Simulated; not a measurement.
# Simulated STM of V(100)-(3x1)-As, hollow site, part 3 of 4

Wanted: filled- and empty-state images of V(100)-(3x1)-As, hollow site.

Plane-wave DFT, LDA, built-in PAW (the session's first sound run).

So far, work function, upper face (eV): step 2 (relaxing the slab) 4.66.

### Step 3. Images and spectra (continued)

Level of this step: plane-wave DFT, LDA, built-in PAW; Tersoff-Hamann images.

Band density in the ca plane at fractional y = 0.500, with atoms of V and As within 0.2 Å of it.

Values in units of 1e-1 Å⁻³, 13 rows by 16 columns, each cell a mean:
```
0.2 0.4 0.5 0.5 0.6 0.7 0.7 0.7 0.2 0.1 0.0 0.0 0.0 0.0 0.0 0.0
0.1 0.3 1.1 4.9 0.6 1.7 4.9 0.7 0.2 0.1 0.0 0.0 0.0 0.0 0.0 0.0
0.1 0.3 1.1 5.4 0.6 1.9 5.7 0.5 0.2 0.0 0.0 0.0 0.0 0.0 0.0 0.0
0.2 0.4 0.5 0.5 0.6 0.6 0.6 0.5 0.2 0.0 0.0 0.0 0.0 0.0 0.0 0.0
0.2 0.4 0.5 0.4 0.6 0.4 0.4 0.5 0.2 0.0 0.0 0.0 0.0 0.0 0.0 0.0
0.2 0.4 0.9 2.4 0.6 1.3 2.8 0.6 0.2 0.0 0.0 0.0 0.0 0.0 0.0 0.0
0.1 0.3 1.3 7.4 0.5 2.1 7.4 0.5 0.2 0.0 0.0 0.0 0.0 0.0 0.0 0.0
0.2 0.4 0.7 1.0 0.6 0.9 1.2 0.8 0.2 0.1 0.0 0.0 0.0 0.0 0.0 0.0
0.2 0.4 0.5 0.4 0.6 0.6 0.5 0.6 0.2 0.1 0.0 0.0 0.0 0.0 0.0 0.0
0.2 0.4 0.7 1.0 0.7 0.9 1.0 0.4 0.3 0.3 0.1 0.0 0.0 0.0 0.0 0.0
0.2 0.3 1.2 7.2 0.6 2.0 6.6 0.3 0.1 0.4 0.1 0.0 0.0 0.0 0.0 0.0
0.2 0.4 0.9 2.7 0.7 1.4 2.6 0.4 0.3 0.4 0.1 0.0 0.0 0.0 0.0 0.0
0.2 0.4 0.5 0.4 0.6 0.6 0.5 0.5 0.2 0.2 0.0 0.0 0.0 0.0 0.0 0.0
```
Columns run along c (16.0 Å, from fractional 0.27 to 0.92 of the cell), rows up along a (9.1 Å). Atoms in or near the plane, at fractional coordinates: V at (0.40, 0.17), V at (0.40, 0.50), V at (0.40, 0.83), V at (0.52, 0.17), V at (0.52, 0.50), V at (0.52, 0.83), As at (0.62, 0.17).

Band density in the ca plane at fractional y = 0.500, with atoms of V and As within 0.2 Å of it.

Values in Å⁻³, 13 rows by 16 columns, each cell a mean:
```
0.0 0.1 0.1 0.1 0.1 0.1 0.1 0.1 0.0 0.0 0.0 0.0 0.0 0.0 0.0 0.0
0.0 0.1 0.2 1.0 0.1 0.3 0.9 0.1 0.0 0.0 0.0 0.0 0.0 0.0 0.0 0.0
0.0 0.1 0.2 1.1 0.1 0.4 1.1 0.1 0.0 0.0 0.0 0.0 0.0 0.0 0.0 0.0
0.0 0.1 0.1 0.1 0.1 0.1 0.1 0.1 0.0 0.0 0.0 0.0 0.0 0.0 0.0 0.0
0.0 0.1 0.1 0.1 0.1 0.1 0.1 0.1 0.0 0.0 0.0 0.0 0.0 0.0 0.0 0.0
0.0 0.1 0.2 0.5 0.1 0.2 0.5 0.1 0.0 0.0 0.0 0.0 0.0 0.0 0.0 0.0
0.0 0.1 0.3 1.5 0.1 0.4 1.4 0.1 0.0 0.0 0.0 0.0 0.0 0.0 0.0 0.0
0.0 0.1 0.1 0.2 0.1 0.2 0.2 0.1 0.0 0.0 0.0 0.0 0.0 0.0 0.0 0.0
0.0 0.1 0.1 0.1 0.1 0.1 0.1 0.1 0.0 0.0 0.0 0.0 0.0 0.0 0.0 0.0
0.0 0.1 0.1 0.2 0.1 0.2 0.2 0.1 0.1 0.1 0.0 0.0 0.0 0.0 0.0 0.0
0.0 0.1 0.3 1.5 0.2 0.4 1.2 0.1 0.0 0.1 0.0 0.0 0.0 0.0 0.0 0.0
0.0 0.1 0.2 0.6 0.2 0.3 0.5 0.1 0.1 0.1 0.0 0.0 0.0 0.0 0.0 0.0
0.0 0.1 0.1 0.1 0.1 0.1 0.1 0.1 0.0 0.0 0.0 0.0 0.0 0.0 0.0 0.0
```
Columns run along c (16.0 Å, from fractional 0.27 to 0.92 of the cell), rows up along a (9.1 Å). Atoms in or near the plane, at fractional coordinates: V at (0.40, 0.17), V at (0.40, 0.50), V at (0.40, 0.83), V at (0.52, 0.17), V at (0.52, 0.50), V at (0.52, 0.83), As at (0.62, 0.17).

By hand: a state at energy E under a flat barrier decays with κ = 0.512 √(barrier in eV) Å⁻¹. For the window at +0.3 V the mean barrier is 4.68 − (+0.15) = 4.53 eV, so κ = 1.09 Å⁻¹ for states at the zone centre; the fit gives 1.20 Å⁻¹. It is larger, as for states with momentum along the surface, which decay faster.

Over the biases and setpoints the corrugation runs from 0.30 to 0.84 Å.

### Step 4. Another functional: hamiltonian.xc = "r2scan"

This step: plane-wave DFT, r2SCAN, built-in PAW; Tersoff-Hamann images, but for the change named below.

The geometry is kept and the functional is r2SCAN; other changes against the main runs: but for the change named below files and cutoff 420 → 500.

Input file input.yaml:

```yaml
crystal:
  lattice:
    - [9.06, 0.0, 0.0]
    - [0.0, 3.02, 0.0]
    - [0.0, 0.0, 24.8103491181]
  atoms:
    - { symbol: V, position: [1.7e-09, 0.0, 0.3425989679] }
    - { symbol: V, position: [0.3333333317, 0.0, 0.3425989679] }
    - { symbol: V, position: [0.6666666667, 0.0, 0.3425989679] }
    - { symbol: V, position: [0.1666666667, 0.5, 0.4034606669] }
    - { symbol: V, position: [0.5000000017, 0.5, 0.4034606669] }
    - { symbol: V, position: [0.8333333317, 0.5, 0.4034606669] }
    - { symbol: V, position: [-1.85959e-05, 0.0, 0.459250198] }
    - { symbol: V, position: [0.3333519292, 0.0, 0.459250198] }
    - { symbol: V, position: [0.6666666667, 0.0, 0.4590092553] }
    - { symbol: V, position: [0.1666666667, 0.5, 0.5174609477] }
    - { symbol: V, position: [0.5015356268, 0.5, 0.5183722773] }
    - { symbol: V, position: [0.8317977065, 0.5, 0.5183722773] }
    - { symbol: V, position: [-0.006560198, 0.0, 0.57225756] }
    - { symbol: V, position: [0.3398935313, 0.0, 0.57225756] }
    - { symbol: V, position: [0.6666666667, 0.0, 0.5659164357] }
    - { symbol: As, position: [0.1666666667, 0.5, 0.6210029255] }
kpoints:
  mp_grid: { grid: [8, 20, 1] }
hamiltonian:
  xc: r2scan
scf:
  occupations: { method: fermi_dirac, width: 0.05 }
  convergence: { dr2_threshold: 1.0e-09 }
  n_extra_bands: 31
efield:
  axis: 3
  dipole_correction: true
  ramp_position: 0.97
  ramp_width: 0.06
output:
  band_densities: [{ e_range: [-1.0, 0] }, { e_range: [0, 1.0] }]
  write_potential: true
  write_density: true
  volumetric_format: npy
```

On the command line:

```console
dft run input.yaml --threads 4 --pin off --max-ram 12288MiB --backend cpu --events-out ev --progress --plain --runs-dir out
```

Numbers of over 12 decimals in the logs are rounded to 6 here.

Output:

```text
[...]
Crystal: 16 atoms, lattice volume = 678.841 Å³
Basis set: ecut = 500 eV, 17333 PW (Γ), exchange–correlation on 288×96×768 points (64 copies of the dense FFT grid, shifted against one another)
Bands: 136, of which v1, the nominal top of the filled ones, is band 105 counted from 1 (104 counted from 0)
Symmetry: 4 space group operations
[...]
k-points: 55 of 160
[...]
SCF iter   1: F=—  HF=-48613.603425 eV  |F-HF|=—  |Δ(HF+E_count)|=         —  Δρ=1.44e-2  dr2=2.72e0  dr2_τ=3.21e-1  ethr=1.77e-3  p=-0.086 e·Å  D=-2.30e-2 V/Å  ΔV_dip=0.57 eV  dr2_dipole=3.43e-1  V_vac-E_F(+/−)=4.22/3.65 eV  ⟨swp⟩=9.0  Hψ=33013  notcnv=0  defer=162
[...]
SCF iter  13: F=-48613.907387 eV  HF=-48613.907387 eV  |F-HF|=4.80e-10  |Δ(HF+E_count)|=  6.69e-10  Δρ=2.84e-7  dr2=8.81e-10  dr2_τ=2.49e-11  ethr=1.00e-12  p=-0.091 e·Å  D=-2.43e-2 V/Å  ΔV_dip=0.60 eV  dr2_dipole=4.13e-11  V_vac-E_F(+/−)=4.48/3.88 eV  ⟨swp⟩=12.2  Hψ=30401  notcnv=0
SCF 1 converged in 13 iterations: F = -48613.907387 eV  dr2 = 8.81e-10
[...]
SCF converged after 13 iterations
Free energy (F): -48613.907387 eV
[...]
Internal energy: -48613.769644 eV  (E = F + TS)
E sigma→0 (E₀):  -48613.838516 eV
Entropy (-TS):   -0.137743 eV (-8.609 meV/atom)
Fermi energy:    2.567113 eV
Dipole field:    D = -0.024336 V/Å  (p = -0.091298 e·Å, saw-weighted, corrected)
Work function:   Φ+ = 4.4831 eV   Φ− = 3.8793 eV
[...]
--- Band table (eV; the first three rows and the last of 55) ---
  k-point 0: bands = [... 101 lower, 2.5712, 2.5938, 2.6816, 2.7174, 2.8581, 2.8756, 3.0569, 3.0647, ... 27 higher]
  k-point 1: bands = [... 101 lower, 2.5613, 2.5929, 2.6219, 2.6990, 2.8507, 2.8677, 2.9246, 2.9778, ... 27 higher]
  k-point 2: bands = [... 101 lower, 2.4946, 2.5064, 2.5975, 2.6002, 2.7113, 2.7462, 2.9174, 2.9188, ... 27 higher]
  k-point 54: bands = [... 101 lower, 2.3021, 2.3337, 2.4726, 2.5608, 2.6833, 2.7188, 2.8296, 3.0607, ... 27 higher]
--- Band densities, each state counted as filled ---
  window                                       electrons  max residual (eV)  cut levels
  e_range: [-1, 0]                             24.512500             3.0e-6           0
  e_range: [0, 1]                              19.962500             4.5e-4           0
```

Wall time 7.7 min (4 threads of Arm Neoverse V2, shared host); peak memory 7.9 GiB.

Numbers from this step:

| Quantity | Value |
| --- | --- |
| energy at zero smearing | -48613.8385 eV |
| work function, upper face | 4.483 eV |
| work function, lower face | 3.879 eV |
| dipole along the normal | -0.09130 e·Å |
| decay constant at -1 V | 1.246 Å⁻¹ |
| decay constant at +1 V | 1.130 Å⁻¹ |
| step between the vacuum levels | 0.6038 eV |

Tip height over the top atom over a1 and a2. Constant current at the density 4.554e-05 e/Å^3, sample bias -1 V.

Ten even steps from '_' (2.67 Å) to '@' (3.34 Å):
```
==++++++++++++++====--::....__________....::--==
==++++******++++====--::....__________....::--==
++++**********++++==--::....__________....::--==
++****######****++==--::....__________....::--==
++**##########**++==--::....__________....::--==
++**##%%%%%%##**++==--::....__________....::--==
**##%%%%%%%%%%##**==--::....__________....::--==
**##%%@@@@@@%%##**++--::....__________....::--++
**##%%@@@@@@%%##**++--::....__________....::--++
**%%@@@@@@@@@@%%**++==::....__________....::==++
**%%@@@@@@@@@@%%**++==::....__________....::==++
**%%@@@@@@@@@@%%**++==::....__________....::==++
**%%@@@@@@@@@@%%**++==::....__________....::==++
**%%@@@@@@@@@@%%**++==::....__________....::==++
**##%%@@@@@@%%##**++--::....__________....::--++
**##%%@@@@@@%%##**++--::....__________....::--++
**##%%%%%%%%%%##**==--::....__________....::--==
++**##%%%%%%##**++==--::....__________....::--==
++**##########**++==--::....__________....::--==
++****######****++==--::....__________....::--==
++++**********++++==--::....__________....::--==
==++++******++++====--::....__________....::--==
==++++++++++++++====--::....__________....::--==
==++++++++++++++====--::....__________....::--==
```
Columns: a1 from 0 to 0.958; rows upwards: a2 from 0 to 0.958.

Tip height over the top atom over a1 and a2. Constant current at the density 7.211e-05 e/Å^3, sample bias +1 V.

Ten even steps from '_' (2.75 Å) to '@' (3.36 Å):
```
--==++++**++++==--::....__________________....::
--==++******++==--::....__________________....::
--==++******++==--::....__________________....::
==++**######**++==::....__________________....::
==++**######**++==--::..__________________..::--
==**##%%%%%%##**==--::..__________________..::--
==**##%%%%%%##**==--::..__________________..::--
++**%%%%@@%%%%**++--::..__________________..::--
++**%%@@@@@@%%**++--::..__________________..::--
++##%%@@@@@@%%##++--::..__________________..::--
++##%%@@@@@@%%##++--::..__________________..::--
++##%%@@@@@@%%##++--::..__________________..::--
++##%%@@@@@@%%##++--::..__________________..::--
++##%%@@@@@@%%##++--::..__________________..::--
++**%%@@@@@@%%**++--::..__________________..::--
++**%%%%@@%%%%**++--::..__________________..::--
==**##%%%%%%##**==--::..__________________..::--
==**##%%%%%%##**==--::..__________________..::--
==++**######**++==--::..__________________..::--
==++**######**++==::....__________________....::
--==++******++==--::....__________________....::
--==++******++==--::....__________________....::
--==++++**++++==--::....__________________....::
--==++++++++++==--::....__________________....::
```
Columns: a1 from 0 to 0.958; rows upwards: a2 from 0 to 0.958.

The work function comes to 4.48 eV, -0.19 eV from the first level.

### Step 5. Another functional: hamiltonian.xc = "pbe"

This step: plane-wave DFT, PBE, built-in PAW; Tersoff-Hamann images, but for the change named below.

The geometry is kept and the functional is PBE; other changes against the main runs: but for the change named below files.

input.yaml: that of step 4 with these lines changed.

```diff
@@ -25,3 +25,3 @@
 hamiltonian:
-  xc: r2scan
+  xc: pbe
 scf:
```

Output:

```text
[...]
Crystal: 16 atoms, lattice volume = 678.841 Å³
Basis set: ecut = 420 eV, 13203 PW (Γ)
Bands: 136, of which v1, the nominal top of the filled ones, is band 105 counted from 1 (104 counted from 0)
Symmetry: 4 space group operations
[...]
k-points: 55 of 160
[...]
SCF iter   1: F=—  HF=-48536.093348 eV  |F-HF|=—  |Δ(HF+E_count)|=         —  Δρ=1.19e-2  dr2=2.40e0  ethr=1.77e-3  p=-0.086 e·Å  D=-2.30e-2 V/Å  ΔV_dip=0.57 eV  dr2_dipole=1.30e-2  V_vac-E_F(+/−)=4.32/3.75 eV  ⟨swp⟩=9.1  Hψ=32906  notcnv=0  defer=72
[...]
SCF iter  13: F=-48535.993999 eV  HF=-48535.993999 eV  |F-HF|=2.47e-10  |Δ(HF+E_count)|=   3.07e-9  Δρ=1.27e-7  dr2=1.88e-10  ethr=1.00e-12  p=-0.081 e·Å  D=-2.17e-2 V/Å  ΔV_dip=0.54 eV  dr2_dipole=1.63e-11  V_vac-E_F(+/−)=4.40/3.86 eV  ⟨swp⟩=13.3  Hψ=23872  notcnv=0
SCF 1 converged in 13 iterations: F = -48535.993999 eV  dr2 = 1.88e-10
[...]
SCF converged after 13 iterations
Free energy (F): -48535.993999 eV
[...]
Internal energy: -48535.840922 eV  (E = F + TS)
E sigma→0 (E₀):  -48535.917461 eV
Entropy (-TS):   -0.153077 eV (-9.567 meV/atom)
Fermi energy:    2.614831 eV
Dipole field:    D = -0.021669 V/Å  (p = -0.081290 e·Å, saw-weighted, corrected)
Work function:   Φ+ = 4.4014 eV   Φ− = 3.8638 eV
[...]
--- Band table (eV; the first three rows and the last of 55) ---
  k-point 0: bands = [... 101 lower, 2.6294, 2.6794, 2.7066, 2.8094, 2.8686, 2.8847, 3.0516, 3.0547, ... 27 higher]
  k-point 1: bands = [... 101 lower, 2.6080, 2.6484, 2.6596, 2.7813, 2.8662, 2.8757, 2.9267, 2.9820, ... 27 higher]
  k-point 2: bands = [... 101 lower, 2.5395, 2.5776, 2.6235, 2.6320, 2.7446, 2.7564, 2.9165, 2.9302, ... 27 higher]
  k-point 54: bands = [... 101 lower, 2.4315, 2.4398, 2.5435, 2.5953, 2.7260, 2.7823, 2.9598, 3.1523, ... 27 higher]
--- Band densities, each state counted as filled ---
  window                                       electrons  max residual (eV)  cut levels
  e_range: [-1, 0]                             26.275000             3.9e-6           0
  e_range: [0, 1]                              21.162500             2.5e-4           0
```

It took 3.9 min on 4 threads; peak memory 5.6 GiB.

Numbers from this step:

* energy at zero smearing: -48535.9175 eV
* work function, upper face: 4.401 eV
* work function, lower face: 3.864 eV
* dipole along the normal: -0.08129 e·Å
* decay constant at -1 V: 1.213 Å⁻¹
* decay constant at +1 V: 1.102 Å⁻¹
* step between the vacuum levels: 0.5376 eV

Tip height over the top atom over a1 and a2. Constant current at the density 5.685e-05 e/Å^3, sample bias -1 V.

Ten even steps from '0' (2.65 Å) to '9' (3.33 Å):
```
5566665543210000012345
5666666543210000012345
5667766543210000012345
5677776543210000012345
6778877653210000012345
6788887653210000012345
6788887653210000012346
6889988654210000012346
7899998754210000012356
7899998754210000012356
7899998754210000012356
7899998754210000012356
7899998754210000012356
7899998754210000012356
7899998754210000012356
6889988654210000012346
6788887653210000012346
6788887653210000012345
6778877653210000012345
5677776543210000012345
5667766543210000012345
5666666543210000012345
5566665543210000012345
5566665543210000012345
```
Columns: a1 from 0 to 0.984; rows upwards: a2 from 0 to 0.958.

Tip height over the top atom over a1 and a2. Constant current at the density 9.959e-05 e/Å^3, sample bias +1 V.

Ten even steps from '0' (2.76 Å) to '9' (3.37 Å):
```
3456654321000000000012
3456654321000000000012
3566665321000000000013
3567765321000000000013
3577775421000000000013
4678876421000000000013
4688886421000000000013
4689987421000000000023
4789987521000000000024
5789997521000000000024
5799997531000000000024
5799997531000000000024
5799997531000000000024
5789997521000000000024
4789987521000000000024
4689987421000000000023
4688886421000000000013
4678876421000000000013
3577775421000000000013
3567765321000000000013
3566665321000000000013
3456654321000000000012
3456654321000000000012
3456654321000000000012
```
Columns: a1 from 0 to 0.984; rows upwards: a2 from 0 to 0.958.

The work function comes to 4.40 eV, -0.27 eV from the first level.

### Step 6. A changed input

This step: plane-wave DFT, LDA, built-in PAW; Tersoff-Hamann images.

A run with a changed input: it repeats the earlier run that gave the images with kpoints.mp_grid.grid from [8, 20, 1] to [2, 5, 1]; its output block differs too.

input.yaml: that of step 5 with these lines changed.

```diff
@@ -23,5 +23,5 @@
 kpoints:
-  mp_grid: { grid: [8, 20, 1] }
+  mp_grid: { grid: [2, 5, 1] }
 hamiltonian:
-  xc: pbe
+  xc: lda
 scf:
```

Output:

```text
[...]
Crystal: 16 atoms, lattice volume = 678.841 Å³
Basis set: ecut = 420 eV, 13203 PW (Γ)
Bands: 136, of which v1, the nominal top of the filled ones, is band 105 counted from 1 (104 counted from 0)
Symmetry: 4 space group operations
[...]
k-points: 6 of 10
[...]
SCF iter   1: F=—  HF=-47672.669028 eV  |F-HF|=—  |Δ(HF+E_count)|=         —  Δρ=1.19e-2  dr2=2.10e0  ethr=1.77e-3  p=-0.086 e·Å  D=-2.30e-2 V/Å  ΔV_dip=0.57 eV  dr2_dipole=1.18e-2  V_vac-E_F(+/−)=4.62/4.05 eV  ⟨swp⟩=8.8  Hψ=3565  notcnv=0  defer=4
[...]
SCF iter  13: F=-47672.547815 eV  HF=-47672.547815 eV  |F-HF|=4.87e-10  |Δ(HF+E_count)|=   2.76e-9  Δρ=1.57e-7  dr2=2.42e-10  ethr=1.00e-12  p=-0.088 e·Å  D=-2.33e-2 V/Å  ΔV_dip=0.58 eV  dr2_dipole=7.03e-12  V_vac-E_F(+/−)=4.66/4.08 eV  ⟨swp⟩=13.2  Hψ=2545  notcnv=0
SCF 1 converged in 13 iterations: F = -47672.547815 eV  dr2 = 2.42e-10
[...]
SCF converged after 13 iterations
Free energy (F): -47672.547815 eV
[...]
Internal energy: -47672.380165 eV  (E = F + TS)
E sigma→0 (E₀):  -47672.463990 eV
Entropy (-TS):   -0.167650 eV (-10.478 meV/atom)
Fermi energy:    2.350362 eV
Dipole field:    D = -0.023335 V/Å  (p = -0.087543 e·Å, saw-weighted, corrected)
Work function:   Φ+ = 4.6595 eV   Φ− = 4.0805 eV
[...]
--- Band table (eV; the first three rows and the last of 6) ---
  k-point 0: bands = [... 101 lower, 2.3529, 2.4023, 2.4133, 2.5490, 2.5753, 2.5910, 2.7498, 2.7504, ... 27 higher]
  k-point 1: bands = [... 101 lower, 1.9570, 1.9587, 2.1171, 2.1180, 2.4078, 2.4721, 2.5476, 2.5888, ... 27 higher]
  k-point 2: bands = [... 101 lower, 1.8236, 1.8713, 1.9420, 1.9973, 2.1292, 2.2372, 2.7839, 2.9765, ... 27 higher]
  k-point 5: bands = [... 101 lower, 1.9926, 2.0038, 2.1349, 2.3077, 2.3590, 2.3832, 2.5876, 2.6415, ... 27 higher]
--- Band densities, each state counted as filled ---
  window                                       electrons  max residual (eV)  cut levels
  e_range: [-1, 0]                             25.400000             3.4e-6           0
  e_range: [0, 1]                              23.400000             1.8e-4           0
```

Run time: 23 s. Hardware: 4 threads; peak memory 2.1 GiB.

| quantity | this run | earlier run | difference |
| --- | --- | --- | --- |
| work function, upper face (eV) | 4.659 | 4.675 | -0.016 |
| work function, lower face (eV) | 4.080 | 4.098 | -0.017 |
| dipole along the normal (e·Å) | -0.08754 | -0.08732 | -2.2e-4 |
| decay constant at -1 V (Å⁻¹) | 1.246 | 1.252 | -0.0055 |
| corrugation at -1 V, setpoint from 3 Å (Å) | 0.5905 | 0.6905 | -0.100 |
| decay constant at +1 V (Å⁻¹) | 1.151 | 1.145 | 0.0060 |
| corrugation at +1 V, setpoint from 3 Å (Å) | 0.6300 | 0.6117 | 0.018 |

What moves beyond 0.01 in its unit (for the dipole 0.5 % and 5e-5 e·Å, for corrugations under 0.1 Å a tenth of their size): corrugation at -1 V, setpoint from 3 Å (-0.0999 Å), corrugation at +1 V, setpoint from 3 Å (+0.0184 Å), work function, lower face (-0.0175 eV) and work function, upper face (-0.016 eV).

The change shows in the results, which are not taken further.

(Continued in part 4 of 4.)

[Logs are printed without paths, hosts, clocks, repeated set-up lines and the standing remarks that a program may print on its own settings, such as how far it seeks lower states.]

[Hosts, paths, dates, database ids (printed as entryN), source tags and the programs' standing remarks are cut or masked in the printed files.]
